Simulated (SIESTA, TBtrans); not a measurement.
# Green-function transport: 17 atomic layers of ZnS(001), S-terminated, between Pt(100) leads (relaxed at zero bias, lead layers held), part 3 of 3

A study of how the conductance of 17 atomic layers of ZnS(001), S-terminated, between Pt(100) leads (relaxed at zero bias, lead layers held) changes with the level of theory. The current runs along the third cell vector; the first and last atoms are layers of the leads.

SIESTA 5.4.2 and TBtrans 5.4.2; PBE, numerical atomic orbitals (DZP), PseudoDojo norm-conserving files converted to PSML; other levels are named step by step (the session's first sound run).

So far, conductance (G₀): step 5 (transmission at zero bias, case PBE, DZP, periodic) 2.3e-4. Also open channels of the lead: step 5 4.12.

## (7) Transmission at zero bias, case basis SZP

This step: PBE, numerical atomic orbitals (SZP), PseudoDojo norm-conserving files converted to PSML; Hamiltonian of the periodic cell between leads' self-energies (TBtrans 5.4.2).

The input, TBT.fdf:

```
TS.Voltage 0 eV
TBT.HS DEV.TSHS
%block TBT.k
  14 0 0 0.0
  0 14 0 0.0
  0 0 1 0.0
%endblock TBT.k
%block TBT.Contour.line
  from -1.02 eV to 1.02 eV
  delta 0.04 eV
  method mid-rule
%endblock TBT.Contour.line
TBT.T.Bulk true
TBT.DOS.Gf true
TBT.T.Eig 0
TBT.Elecs.Eta 0.0001 eV
%include DEV.fdf
```

Started as:

```
$ OMP_NUM_THREADS=1 mpirun -n 4 tbtrans TBT.fdf > szp.tbt0.out
```

The log of the run:

```text
[set-up: chosen lines alone; mixer, timer, moment and ruler lines and repeats of a warning are left out throughout]
                           *  WELCOME TO TBtrans  *
reinit: Reading from file TBT.fdf
reinit: System Label: DEV
tbt: Number of transport k-points = 100
tbt: Electronic temperature (reference)             =  300.0000 K
tbt: No applied bias
tbt:           >> Electrodes <<
tbt: >> Left
tbt:   Chemical shift                               =    0.000000 eV
tbt:   Electronic temperature                       =  300.000000 K
[...]
tbt:   Electronic temperature                       =  300.000000 K
tbt:   Electrode self-energy imaginary Eta          =  0.1000E-03 eV
ts:              >> TBtrans contour <<
 Left principal cell is perfect!
 Right principal cell is perfect!
Region (27): [A]-device
  [ 9 -- 35 ]
  [ 1 -- 8 ]
  [ 9 -- 14 ]
  [ 36 -- 43 ]
  [ 29 -- 35 ]
Region (6): [TRI] device region
tbt: [memory] sum of electrode and sparse: 7.761 MB
tbt: Estimated file size of DEV.TBT.nc: 10.243 MB
[...]
Currents (ensure entire Fermi function window):
Left -> Right, V [V] / I [A]:  0.00000     V /  0.00000     A
Left -> Right, V [V] / P [W]:  0.00000     V /  0.00000     W
```

Wall time 4.5 min (4 MPI ranks of Arm Neoverse N1, shared host); peak memory 0.2 GiB.

Numbers from this step:

| Quantity | Value |
| --- | --- |
| transmission at the Fermi level | 2.68e-7 |
| open channels of the lead | 4.175 |
| conductance | 2.88e-7 G₀ |
| conductance per area | 1.42e8 S/m² |

One spin. The transmission by energy, zero at the Fermi level:

energy (eV), transmission and a bar from the least value:
```
   -1.000    0.00000 ##############################
   -0.960    0.00000 ########################
   -0.880    0.00000 ################
   -0.840    0.00000 ###########
   -0.800    0.00000 #########
   -0.720    0.00000 ########
   -0.680    0.00000 #####
   -0.640    0.00000 ###
   -0.560    0.00000 ##
   -0.520    0.00000 #
   -0.440    0.00000 
   -0.400    0.00000 
   -0.360    0.00000 
   -0.280    0.00000 #
   -0.240    0.00000 ##
   -0.200    0.00000 ####
   -0.160    0.00000 ######
   -0.120    0.00000 ###
   -0.080    0.00000 ###
   -0.040    0.00000 ##
    0.000    0.00000 ###
    0.040    0.00000 #####
    0.080    0.00000 ##########
    0.120    0.00000 #####################
    0.200    0.00000 ######
    0.240    0.00000 ############
    0.280    0.00000 #####
    0.360    0.00000 ##
    0.400    0.00000 ##
    0.440    0.00000 #######
    0.520    0.00000 #######
    0.560    0.00000 ######
    0.640    0.00000 #######
    0.680    0.00000 #######
    0.720    0.00000 #########
    0.800    0.00000 ###########
    0.840    0.00000 #############
    0.880    0.00000 ################
    0.960    0.00000 #####################
    1.000    0.00000 #########################
```

The conductance is 2.9e-7 G0, 0.0013 times that of the case PBE, DZP, periodic. Per area that is a resistance of 7055 Ω µm².

## (8) Levels compared

This step: transmission of one junction over levels of basis, functional and code, with cost (SIESTA post-processed).

The levels are set side by side. They share one geometry, unless a row names other leads, so they differ by the settings that each row names.

Times from shared hosts. Ladder, by row:

```
             level  program  T at E_F, sum over listed spins  conductance (G0)  r.m.s. of T(E) from the first row  core-minutes, all zero-bias steps
PBE, DZP, periodic  TBtrans                          2.17e-4           2.28e-4                                  0                              206.2
         basis SZP  TBtrans                          2.68e-7           2.88e-7                            0.01093                              81.04
```

1e-10 stands for smaller values and for energies where a level's lead has no channel. The transmission by energy, zero at the Fermi level:

```csv
energy (eV),"PBE, DZP, periodic",basis SZP
-1.000,4.2e-5,8.7e-7
-0.920,4.2e-5,6.4e-7
-0.800,4.2e-5,4.0e-7
-0.720,4.3e-5,3.7e-7
-0.600,4.7e-5,2.5e-7
-0.520,5.1e-5,2.2e-7
-0.440,5.7e-5,2.0e-7
-0.320,7.1e-5,2.1e-7
-0.240,8.6e-5,2.4e-7
-0.160,1.1e-4,3.3e-7
-0.040,1.6e-4,2.4e-7
0.000,2.2e-4,2.7e-7
0.040,2.7e-4,3.0e-7
0.160,6.3e-4,4.2e-7
0.240,0.00243,4.6e-7
0.320,0.00201,3.2e-7
0.440,0.00437,3.5e-7
0.520,0.00688,3.5e-7
0.600,0.00867,3.3e-7
0.720,0.0232,3.9e-7
0.800,0.0200,4.5e-7
0.920,0.0323,6.0e-7
1.000,0.0280,7.6e-7
```

## (9) Summary of results

```json
{
  "conductance, PBE, DZP, periodic": "2.3e-4 G₀",
  "conductance, basis SZP": "2.9e-7 G₀",
  "largest force component left on a free atom in the relaxation shown, at its settings": "0.0753 eV/Å"
}
```

**Reading.** The conductance is 2.3e-4 G0 by PBE, DZP, periodic and spans 2.9e-7 (basis SZP) to 2.3e-4 G0 (PBE, DZP, periodic) over the 2 levels of the ladder counted here; side tests aren't counted. So the choice decides the result. In the case PBE, DZP, periodic the junction passes 0.0056 % of what the lead's channels allow, which is tunnelling. Among rungs that give a conductance the cost spans 81 to 206 core-minutes on shared hosts, where costs within about 30 % count as alike and the number of cycles enters too; no other level comes within 10 % of the conductance by PBE, DZP, periodic. In the case basis SZP T(E) doesn't run one way near the Fermi level; it lies from 2.4e-7 to 4.1e-7 within 0.08 eV. The transverse mesh and the energy step were not refined, so the conductance is not shown to be converged. The barrier is strained to the lead's lattice, with one termination and registry; semilocal functionals give it too small a gap. Spin-orbit coupling is left out. Of the session's 8 records, 1 is not shown: repeated electrode runs and relaxations, cycles of the same form as earlier ones, some side tests of settings, or summaries that rest on unsound runs.

[Logs are printed without paths, hosts, clocks, repeated set-up lines and the standing remarks that a program may print on its own settings, such as how far it seeks lower states.]

[Hosts, paths, dates, database ids (printed as entryN), source tags and the programs' standing remarks are cut or masked in the printed files.]

[The hand estimate by Mott's formula is printed only where it lies within 25 % of the full integral.]
